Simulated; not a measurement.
# Scatterers in a linear Ni chain, part 5 of 6

Which defect blocks the current most, and in which spin?

DFT PBE, plane waves, PAW; relaxation of a chain's period (the session's first sound run).

So far, conductance of the junction (G₀): step 5 (transmission, 15 atoms) 1.05; step 8 (transmission, 14 atoms) 0.900.

## Step 10: Relaxing the junction, 15 atoms

This step: DFT PBE, plane waves, PAW; relaxation of a junction in a chain, ends held.

System of this step: linear Ni chain, N set into the chain. The cell holds 15 atoms: 14 Ni and 1 N. Cell: a = 7.500 Å, b = 7.500 Å, c = 31.916 Å, α = 90.0°, β = 90.0°, γ = 90.0°. Regions: held atoms, 7 atoms (7 Ni); free atoms, 8 atoms (7 Ni and 1 N). Vacuum lies along a and b. The structure's axis is c.

8 atoms at the defect are free to relax, while 7 stay where the perfect chain has them, so that the ends still repeat as a lead.

The input, input.yaml:

```yaml
crystal:
  lattice:
    - [7.5, 0.0, 0.0]
    - [0.0, 7.5, 0.0]
    - [0.0, 0.0, 31.9162085856]
  atoms:
    - { symbol: Ni, position: [0.5, 0.5, 0.0], spin: 1.11 }
    - { symbol: Ni, position: [0.5, 0.5, 0.0682985], spin: 1.11 }
    - { symbol: Ni, position: [0.5, 0.5, 0.136597001], spin: 1.11 }
    - { symbol: Ni, position: [0.5, 0.5, 0.204895501], spin: 1.11 }
    - { symbol: Ni, position: [0.5, 0.5, 0.273194002], spin: 1.11 }
    - { symbol: Ni, position: [0.5, 0.5, 0.341492502], spin: 1.11 }
    - { symbol: Ni, position: [0.5, 0.5, 0.409791002], spin: 1.11 }
    - { symbol: Ni, position: [0.5, 0.5, 0.478089503], spin: 1.11 }
    - { symbol: Ni, position: [0.5, 0.5, 0.590208998], spin: 1.11 }
    - { symbol: Ni, position: [0.5, 0.5, 0.658507498], spin: 1.11 }
    - { symbol: Ni, position: [0.5, 0.5, 0.726805998], spin: 1.11 }
    - { symbol: Ni, position: [0.5, 0.5, 0.795104499], spin: 1.11 }
    - { symbol: Ni, position: [0.5, 0.5, 0.863402999], spin: 1.11 }
    - { symbol: Ni, position: [0.5, 0.5, 0.9317015], spin: 1.11 }
    - { symbol: "N", position: [0.5, 0.5, 0.536132111], spin: 0.3 }
magnetization:
  spin_polarized: true
kpoints:
  mp_grid: { grid: [1, 1, 2] }
scf:
  occupations: { method: fermi_dirac, width: 0.05 }
hamiltonian:
  xc: pbe
relax:
  constraints: [{ sites: [0, 1, 2, 3, 11, 12, 13] }]
  f_tol: 0.03
  max_steps: 40
```

On the command line:

```console
> dft run input.yaml --threads 4 --pin off --max-ram 8192MiB --backend cpu --events-out ev --progress --plain --runs-dir out
```

Numbers of over 12 decimals in the logs are rounded to 6 here.

Output:

```text
[...]
Crystal: 15 atoms, lattice volume = 1795.287 Å³
Basis set: ecut = 420 eV, 35187 PW (Γ), exchange–correlation on 108×108×432 points (8 copies of the dense FFT grid, shifted against one another)
Bands: 164, of which v1, the nominal top of the filled ones, is band 129 counted from 1 (128 counted from 0)
Symmetry: 8 space group operations
[...]
k-points: 2
[...]
Starting moments: Σ|m| = 15.84 μB on 15 of 15 sites
[...]
SCF iter   1: F=—  HF=-82079.624969 eV  |F-HF|=—  |Δ(HF+E_count)|=         —  Δρ=2.67e-2 (↑2.67e-2 ↓1.52e-2)  dr2=2.32e1  dr2_m=1.30e0  M=17.001 μB ∫|m|=17.098 μB  β_m=0.30  ethr=3.10e-3  ⟨swp⟩=7.2  Hψ=2867  notcnv=0  defer=5
[...]
SCF iter  45: F=-82100.265936 eV  HF=-82100.265941 eV  |F-HF|=4.72e-6  |Δ(HF+E_count)|=   1.47e-7  Δρ=1.23e-5 (↑1.97e-6 ↓1.23e-5)  dr2=5.09e-6  dr2_m=6.91e-7  M=13.580 μB ∫|m|=15.491 μB  ethr=2.26e-9  ⟨swp⟩=2.0  Hψ=1806  notcnv=0
[...]
SCF 1 converged in 45 iterations: F = -82100.265936 eV  dr2 = 5.09e-6
[...]
relax step   1: F+E_penalty+E_count = -82100.26593618 eV  Δ(F+E_penalty+E_count) = +0.000e0 eV  max|allowed force component| = 2.958e0 eV/Å  Δτ_max = 0.0000 Å  (45 SCF iters, dr2 threshold 2.25e-5 eV, accepted)
[...]
SCF iter  10: F=-82100.551117 eV  HF=-82100.551145 eV  |F-HF|=2.85e-5  |Δ(HF+E_count)|=   4.20e-6  Δρ=3.56e-5 (↑9.84e-6 ↓3.56e-5)  dr2=3.03e-5  dr2_m=4.58e-6  M=13.528 μB ∫|m|=15.104 μB  ethr=1.02e-8  ⟨swp⟩=1.5  Hψ=1764  notcnv=0
the starting moments were not kept: 2 of 15 ended reversed and 13 kept their direction, counting a site from 0.1 μB. The largest reversed, site 14 (counted from 0, in the order of the report's site_moments_mub), started with +0.3 μB and closes at -2.1e-1 μB in its sphere.
SCF 2 converged in 10 iterations: F = -82100.551117 eV  dr2 = 3.03e-5
relax step   2: F+E_penalty+E_count = -82100.55111655 eV  Δ(F+E_penalty+E_count) = -2.852e-1 eV  max|allowed force component| = 2.582e0 eV/Å  Δτ_max = 0.0577 Å  (10 SCF iters, dr2 threshold 1.00e-4 eV, accepted)
[...]
SCF iter  11: F=-82100.150379 eV  HF=-82100.150407 eV  |F-HF|=2.71e-5  |Δ(HF+E_count)|=   4.72e-7  Δρ=3.46e-5 (↑1.16e-5 ↓3.46e-5)  dr2=2.93e-5  dr2_m=4.18e-6  M=13.218 μB ∫|m|=14.445 μB  ethr=8.18e-9  ⟨swp⟩=2.0  Hψ=1603  notcnv=0
SCF 3 converged in 11 iterations: F = -82100.150379 eV  dr2 = 2.93e-5
[...]
relax step   3: F+E_penalty+E_count = -82100.15037941 eV  Δ(F+E_penalty+E_count) = +4.007e-1 eV  max|allowed force component| = 9.130e0 eV/Å  Δτ_max = 0.1946 Å  (11 SCF iters, dr2 threshold 1.00e-4 eV, rejected (line search))
[...]
relax step   4: F+E_penalty+E_count = -82100.81348526 eV  Δ(F+E_penalty+E_count) = -2.624e-1 eV  max|allowed force component| = 6.542e-1 eV/Å  Δτ_max = 0.0973 Å  (16 SCF iters, accepted)
[...]
relax step   5: F+E_penalty+E_count = -82100.82574365 eV  Δ(F+E_penalty+E_count) = -1.226e-2 eV  max|allowed force component| = 2.996e-2 eV/Å  Δτ_max = 0.0276 Å  (8 SCF iters, dr2 threshold 2.75e-5 eV, accepted)
[...]
SCF iter   8: F=-82100.825765 eV  HF=-82100.825765 eV  |F-HF|=5.16e-8  |Δ(HF+E_count)|=  2.76e-10  Δρ=1.67e-6 (↑9.86e-8 ↓1.67e-6)  dr2=5.75e-8  dr2_m=1.24e-8  M=13.351 μB ∫|m|=14.397 μB  ethr=1.00e-12  ⟨swp⟩=1.0  Hψ=1511  notcnv=0
[...]
SCF 6 converged in 8 iterations: F = -82100.825765 eV  dr2 = 5.75e-8
relax step   6: F+E_penalty+E_count = -82100.82576478 eV  Δ(F+E_penalty+E_count) = -2.113e-5 eV  max|allowed force component| = 2.889e-2 eV/Å  Δτ_max = 0.0000 Å  (8 SCF iters, accepted)
SCF converged after 8 iterations
Magnetization: 13.3509 μB (135.1755 up, 121.8245 down)
Absolute magnetization: 14.4340 μB (∫|ρ↑−ρ↓|, with the PAW one-centre terms)
[...]
Per-site moments (μB) at R_I (Å): [(1.113883, 0.899180), (1.114403, 0.899180), (1.103962, 0.899180), (1.111355, 0.899180), (1.128246, 0.904332), (1.086553, 0.904332), (0.962779, 0.916327), (-0.016401, 0.673447), (-0.0070901, 0.673607), (0.960868, 0.915923), (1.084234, 0.904345), (1.126108, 0.899180), (1.111140, 0.899180), (1.102593, 0.899180), (-0.122940, 0.673447)]
Free energy (F): -82100.825765 eV
[...]
Internal energy: -82100.522185 eV  (E = F + TS)
E sigma→0 (E₀):  -82100.673975 eV
Entropy (-TS):   -0.303580 eV (-20.239 meV/atom)
Fermi energy:    -2.970189 eV
[...]
--- Forces (eV/Å), atoms counted from 1 ---
  atom   1  Ni     0.00000000     0.00000000     0.13450043
  atom   2  Ni     0.00000000     0.00000000    -0.12617522
  atom   3  Ni     0.00000000     0.00000000    -0.00030006
  atom   4  Ni     0.00000000     0.00000000     0.22801042
  atom   5  Ni     0.00000000     0.00000000     0.00892868
  atom   6  Ni    -0.00000000     0.00000000     0.00475965
  atom   7  Ni    -0.00000000     0.00000000    -0.00517704
  atom   8  Ni     0.00000000     0.00000000    -0.02888579
  atom   9  Ni     0.00000000     0.00000000     0.01055454
  atom  10  Ni     0.00000000     0.00000000     0.00116535
  atom  11  Ni    -0.00000000     0.00000000    -0.00264057
  atom  12  Ni    -0.00000000     0.00000000    -0.10506528
  atom  13  Ni     0.00000000     0.00000000    -0.12997246
  atom  14  Ni    -0.00000000     0.00000000     0.00103498
  atom  15  N     -0.00000000     0.00000000     0.00926070
  max |Σ_I F_I| component: 1.66e-6 eV/Å
--- Relaxed structure (6 steps of the walk, 5 accepted, 0 SCFs on fresh bases) ---
  F+E_penalty+E_count = -82100.82576478 eV   max|allowed force component| = 2.889e-2 eV/Å
  atoms:
    - { symbol: Ni, position: [0.5, 0.5, 0.0] }
    - { symbol: Ni, position: [0.5, 0.5, 0.068298] }
    - { symbol: Ni, position: [0.5, 0.5, 0.136597001] }
    - { symbol: Ni, position: [0.5, 0.5, 0.204896] }
    - { symbol: Ni, position: [0.5, 0.5, 0.273764] }
    - { symbol: Ni, position: [0.5, 0.5, 0.342454] }
    - { symbol: Ni, position: [0.5, 0.5, 0.412055] }
    - { symbol: Ni, position: [0.5, 0.5, 0.483349] }
    - { symbol: Ni, position: [0.5, 0.5, 0.585666] }
    - { symbol: Ni, position: [0.5, 0.5, 0.656843] }
    - { symbol: Ni, position: [0.5, 0.5, 0.726414] }
    - { symbol: Ni, position: [0.5, 0.5, 0.795104] }
    - { symbol: Ni, position: [0.5, 0.5, 0.863403] }
    - { symbol: Ni, position: [0.5, 0.5, 0.931701] }
    - { symbol: N, position: [0.5, 0.5, 0.534501] }
```

The job ended after 4.1 min (4 threads of Arm Neoverse V1, shared host; peak memory 4.6 GiB).

Relaxation path:

| step | energy less that of the first step (eV) | largest force component (eV/Å) |
| --- | --- | --- |
| 1 | 0.0000 | 2.9578 |
| 2 | -0.2852 | 2.5818 |
| 3 | 0.1156 | 9.1298 |
| 4 | -0.5475 | 0.6542 |
| 5 | -0.5598 | 0.0300 |
| 6 | -0.5598 | 0.0289 |

Relaxation step 3 was tried and not accepted.

The run keeps the 8 symmetry operations that it works with, so distortions that break them were not tested.

The atoms that moved most (Å):

| atom | dx | dy | dz | length |
| --- | --- | --- | --- | --- |
| Ni8 | 0.000 | 0.000 | 0.168 | 0.168 |
| Ni9 | 0.000 | 0.000 | -0.145 | 0.145 |
| Ni7 | 0.000 | 0.000 | 0.072 | 0.072 |
| Ni10 | 0.000 | 0.000 | -0.053 | 0.053 |
| N15 | 0.000 | 0.000 | -0.052 | 0.052 |
| Ni6 | 0.000 | 0.000 | 0.031 | 0.031 |
| Ni5 | 0.000 | 0.000 | 0.018 | 0.018 |
| Ni11 | 0.000 | 0.000 | -0.013 | 0.013 |

The relaxed structure:

```cif
data_structure
_symmetry_space_group_name_H-M 'P 1'
_symmetry_Int_Tables_number 1
_cell_length_a 7.5000
_cell_length_b 7.5000
_cell_length_c 31.9162
_cell_angle_alpha 90.000
_cell_angle_beta 90.000
_cell_angle_gamma 90.000
_cell_volume 1795.29
loop_
_atom_site_label
_atom_site_type_symbol
_atom_site_fract_x
_atom_site_fract_y
_atom_site_fract_z
_atom_site_occupancy
Ni1 Ni 0.50000 0.50000 0.00000 1
Ni2 Ni 0.50000 0.50000 0.06830 1
Ni3 Ni 0.50000 0.50000 0.13660 1
Ni4 Ni 0.50000 0.50000 0.20490 1
Ni5 Ni 0.50000 0.50000 0.27376 1
Ni6 Ni 0.50000 0.50000 0.34245 1
Ni7 Ni 0.50000 0.50000 0.41205 1
Ni8 Ni 0.50000 0.50000 0.48335 1
Ni9 Ni 0.50000 0.50000 0.58567 1
Ni10 Ni 0.50000 0.50000 0.65684 1
Ni11 Ni 0.50000 0.50000 0.72641 1
Ni12 Ni 0.50000 0.50000 0.79510 1
Ni13 Ni 0.50000 0.50000 0.86340 1
Ni14 Ni 0.50000 0.50000 0.93170 1
N15 N 0.50000 0.50000 0.53450 1
```

This step gave:

- energy at zero smearing: -82100.6740 eV
- total moment: 13.35 μB
- absolute moment: 14.43 μB

Site moment by atom:

| atom | site moment (μB) |
| --- | --- |
| Ni1 | 1.11 |
| Ni2 | 1.11 |
| Ni3 | 1.10 |
| Ni4 | 1.11 |
| Ni5 | 1.13 |
| Ni6 | 1.09 |
| Ni7 | 0.96 |
| Ni8 | -0.02 |
| Ni9 | -0.01 |
| Ni10 | 0.96 |
| Ni11 | 1.08 |
| Ni12 | 1.13 |
| Ni13 | 1.11 |
| Ni14 | 1.10 |
| N15 | -0.12 |

The largest force component on a free atom ends at 0.029 eV/Å, under the limit of 0.03. N ends nearest to Ni at 1.63 Å and Ni at 1.63 Å; its sphere holds -0.12 μB.

## Step 11: Transmission, 15 atoms (run 2)

This step: DFT PBE, plane waves, PAW; transmission of a junction in a chain.

The transmission is computed for this geometry in the same way.

The input, input.yaml:

```yaml
crystal:
  lattice:
    - [7.5, 0.0, 0.0]
    - [0.0, 7.5, 0.0]
    - [0.0, 0.0, 31.9162085856]
  atoms:
    - { symbol: Ni, position: [0.5, 0.5, 0.0], spin: 1.11 }
    - { symbol: Ni, position: [0.5, 0.5, 0.0682985], spin: 1.11 }
    - { symbol: Ni, position: [0.5, 0.5, 0.136597001], spin: 1.11 }
    - { symbol: Ni, position: [0.5, 0.5, 0.204895501], spin: 1.11 }
    - { symbol: Ni, position: [0.5, 0.5, 0.2737637977], spin: 1.13 }
    - { symbol: Ni, position: [0.5, 0.5, 0.3424536239], spin: 1.09 }
    - { symbol: Ni, position: [0.5, 0.5, 0.412054576], spin: 0.96 }
    - { symbol: Ni, position: [0.5, 0.5, 0.483348663] }
    - { symbol: Ni, position: [0.5, 0.5, 0.5856660868] }
    - { symbol: Ni, position: [0.5, 0.5, 0.6568433456], spin: 0.96 }
    - { symbol: Ni, position: [0.5, 0.5, 0.7264136278], spin: 1.08 }
    - { symbol: Ni, position: [0.5, 0.5, 0.795104499], spin: 1.11 }
    - { symbol: Ni, position: [0.5, 0.5, 0.863402999], spin: 1.11 }
    - { symbol: Ni, position: [0.5, 0.5, 0.9317015], spin: 1.11 }
    - { symbol: "N", position: [0.5, 0.5, 0.5345012895], spin: -0.12 }
magnetization:
  spin_polarized: true
kpoints:
  mp_grid: { grid: [1, 1, 4] }
scf:
  occupations: { method: fermi_dirac, width: 0.05 }
hamiltonian:
  xc: pbe
output:
  transmission:
    e_range: [-2, 2]
    de: 0.035
    kmesh: [1, 1]
    reduced_basis: true
    leads: [[13, 0]]
  dos: { projected: true, e_range: [-4, 3] }
  write_potential: true
  write_density: true
  volumetric_format: npy
```

Output:

```text
[...]
Crystal: 15 atoms, lattice volume = 1795.287 Å³
Basis set: ecut = 420 eV, 35187 PW (Γ)
Bands: 163, of which v1, the nominal top of the filled ones, is band 129 counted from 1 (128 counted from 0)
Symmetry: 8 space group operations
[...]
k-points: 3 of 4 (time reversal used)
[...]
Starting moments: Σ|m| = 13.11 μB on 13 of 15 sites
[...]
SCF iter   1: F=—  HF=-82079.237312 eV  |F-HF|=—  |Δ(HF+E_count)|=         —  Δρ=2.95e-2 (↑2.95e-2 ↓1.45e-2)  dr2=2.40e1  dr2_m=1.69e0  M=15.071 μB ∫|m|=15.520 μB  β_m=0.30  ethr=3.10e-3  ⟨swp⟩=7.5  Hψ=4359  notcnv=0  defer=9
[...]
SCF iter  33: F=-82100.830877 eV  HF=-82100.830877 eV  |F-HF|=4.38e-8  |Δ(HF+E_count)|=  6.11e-10  Δρ=1.48e-6 (↑1.93e-7 ↓1.48e-6)  dr2=4.87e-8  dr2_m=8.81e-9  M=13.223 μB ∫|m|=14.347 μB  ethr=3.04e-12  ⟨swp⟩=11.7  Hψ=4401  notcnv=0
SCF 1 converged in 33 iterations: F = -82100.830877 eV  dr2 = 4.87e-8
[...]
transmission: 80 of 480 steps passed
transmission: 120 of 480 steps passed
[...]
transmission: 480 of 480 steps passed
Symmetry: 4 space group operations
[...]
SCF iter   3: F=—  HF=-82100.831047 eV  |F-HF|=—  |Δ(HF+E_count)|=   4.63e-3  Δρ=9.86e-4 (↑1.19e-4 ↓9.86e-4)  dr2=4.57e-2  dr2_m=3.68e-3  M=13.229 μB ∫|m|=14.353 μB  ethr=3.89e-7  ⟨swp⟩=1.0  Hψ=2781  notcnv=0
[...]
SCF converged after 33 iterations
Magnetization: 13.2230 μB (135.1115 up, 121.8885 down)
Absolute magnetization: 14.3810 μB (∫|ρ↑−ρ↓|, with the PAW one-centre terms)
[...]
Per-site moments (μB) at R_I (Å): [(1.109884, 0.899180), (1.110394, 0.899180), (1.100578, 0.899180), (1.107217, 0.899180), (1.124582, 0.904332), (1.081926, 0.904332), (0.955859, 0.916327), (-0.020379, 0.673447), (-0.011142, 0.673607), (0.953906, 0.915923), (1.079602, 0.904345), (1.122494, 0.899180), (1.107030, 0.899180), (1.099195, 0.899180), (-0.127767, 0.673447)]
Free energy (F): -82100.830877 eV
[...]
Internal energy: -82100.532671 eV  (E = F + TS)
E sigma→0 (E₀):  -82100.681774 eV
Entropy (-TS):   -0.298207 eV (-19.880 meV/atom)
Fermi energy:    -2.959364 eV
[...]
--- Band table (eV; the first three rows and the last of 6) ---
  k-point 0 ↑: bands = [... 125 lower, -3.8250, -3.7734, -3.6854, -3.6854, -3.6587, -3.6249, -3.6230, -3.5915, ... 30 higher]
  k-point 1 ↑: bands = [... 125 lower, -3.8049, -3.7601, -3.6959, -3.6959, -3.6587, -3.6249, -3.6230, -3.5915, ... 30 higher]
  k-point 2 ↑: bands = [... 125 lower, -3.7664, -3.7438, -3.7135, -3.7135, -3.6587, -3.6249, -3.6230, -3.5915, ... 30 higher]
  k-point 2 ↓: bands = [... 125 lower, -2.8715, -2.8367, -2.8116, -2.7934, -2.7225, -2.6561, -2.5955, -2.5955, ... 30 higher]
--- Transmission ---
  basis      : 497 plane waves across, 40 finite elements along
  points     : 1, standing for a mesh of 1 x 1
[...]
filled         : 5.5 meV over the level at which it is neutral
    channels       : 1.000000e0 up, 5.000000e0 down
[...]
junction   : crystal 0 to crystal 0, 0.40 to 30.14 Å
    transmission   : 9.877873e-1 up, 2.308544e0 down
[...]
conductance    : 2.2492e14 S/m² at 300 K (2.2477e14 on every other energy)
[...]
resistance     : 4.0743e-4 Ω µm² beyond half of each lead's own
```

Run time: 6.2 min. Hardware: 4 threads; peak memory 5.6 GiB.

Numbers from this step:

```yaml
energy_at_zero_smearing: -82100.6818 eV
total_moment: 13.22 μB
absolute_moment: 14.38 μB
transmission_at_the_energy_nearest_the_fermi_level_spin_up: 0.9878
transmission_at_the_energy_nearest_the_fermi_level_spin_down: 2.309
step_of_the_lead_s_hamiltonian: 17.8 meV
conductance_of_the_junction: 1.633 G₀
```

The transmission by energy, zero at the Fermi level:

| energy (eV) | spin up | spin down |
| --- | --- | --- |
| -2.000 | 2.32 | 0.540 |
| -1.895 | 2.53 | 0.642 |
| -1.790 | 2.70 | 0.884 |
| -1.685 | 2.75 | 1.20 |
| -1.615 | 2.78 | 1.32 |
| -1.545 | 2.79 | 1.36 |
| -1.510 | 2.76 | 1.35 |
| -1.405 | 2.40 | 1.18 |
| -1.300 | 2.19 | 0.989 |
| -1.195 | 2.41 | 0.869 |
| -1.090 | 2.81 | 0.904 |
| -1.020 | 2.91 | 1.01 |
| -0.985 | 2.90 | 1.09 |
| -0.915 | 2.56 | 1.29 |
| -0.810 | 2.23 | 1.71 |
| -0.705 | 0.0885 | 2.07 |
| -0.600 | 0.0925 | 2.17 |
| -0.495 | 0.142 | 2.12 |
| -0.390 | 0.254 | 2.07 |
| -0.285 | 0.470 | 2.09 |
| -0.215 | 0.673 | 2.16 |
| -0.110 | 0.944 | 2.27 |
| -0.040 | 1.000 | 2.31 |
| -0.005 | 0.988 | 2.31 |
| 0.100 | 0.869 | 2.24 |
| 0.205 | 0.732 | 2.14 |
| 0.310 | 0.622 | 2.11 |
| 0.415 | 0.540 | 2.17 |
| 0.485 | 0.497 | 2.19 |
| 0.590 | 0.446 | 0.977 |
| 0.695 | 0.406 | 0.536 |
| 0.800 | 0.373 | 0.461 |
| 0.905 | 0.346 | 0.405 |
| 1.010 | 0.324 | 0.362 |
| 1.115 | 0.306 | 0.330 |
| 1.185 | 0.295 | 0.312 |
| 1.290 | 0.280 | 0.290 |
| 1.395 | 0.268 | 0.273 |
| 1.500 | 0.256 | 0.258 |
| 1.605 | 0.246 | 0.246 |
| 1.710 | 0.237 | 0.235 |
| 1.815 | 0.228 | 0.225 |
| 1.885 | 0.223 | 0.219 |

Table of open channels of the lead by energy, zero at the Fermi level:

| energy (eV) | spin up | spin down |
| --- | --- | --- |
| -2.000 | 3 | 1 |
| -1.790 | 4 | 3 |
| -1.615 | 5 | 3 |
| -1.405 | 6 | 3 |
| -1.195 | 5 | 4 |
| -0.985 | 5 | 4 |
| -0.810 | 3 | 4 |
| -0.600 | 1 | 5 |
| -0.390 | 1 | 6 |
| -0.215 | 1 | 6 |
| -0.005 | 1 | 5 |
| 0.205 | 1 | 4 |
| 0.415 | 1 | 4 |
| 0.590 | 1 | 3 |
| 0.800 | 1 | 1 |
| 1.010 | 1 | 1 |
| 1.185 | 1 | 1 |
| 1.395 | 1 | 1 |
| 1.605 | 1 | 1 |
| 1.815 | 1 | 1 |

(Continued in part 6 of 6.)

[Logs are printed without paths, hosts, clocks, repeated set-up lines and the standing remarks that a program may print on its own settings, such as how far it seeks lower states.]

[Hosts, paths, dates, database ids (printed as entryN), source tags and the programs' standing remarks are cut or masked in the printed files.]
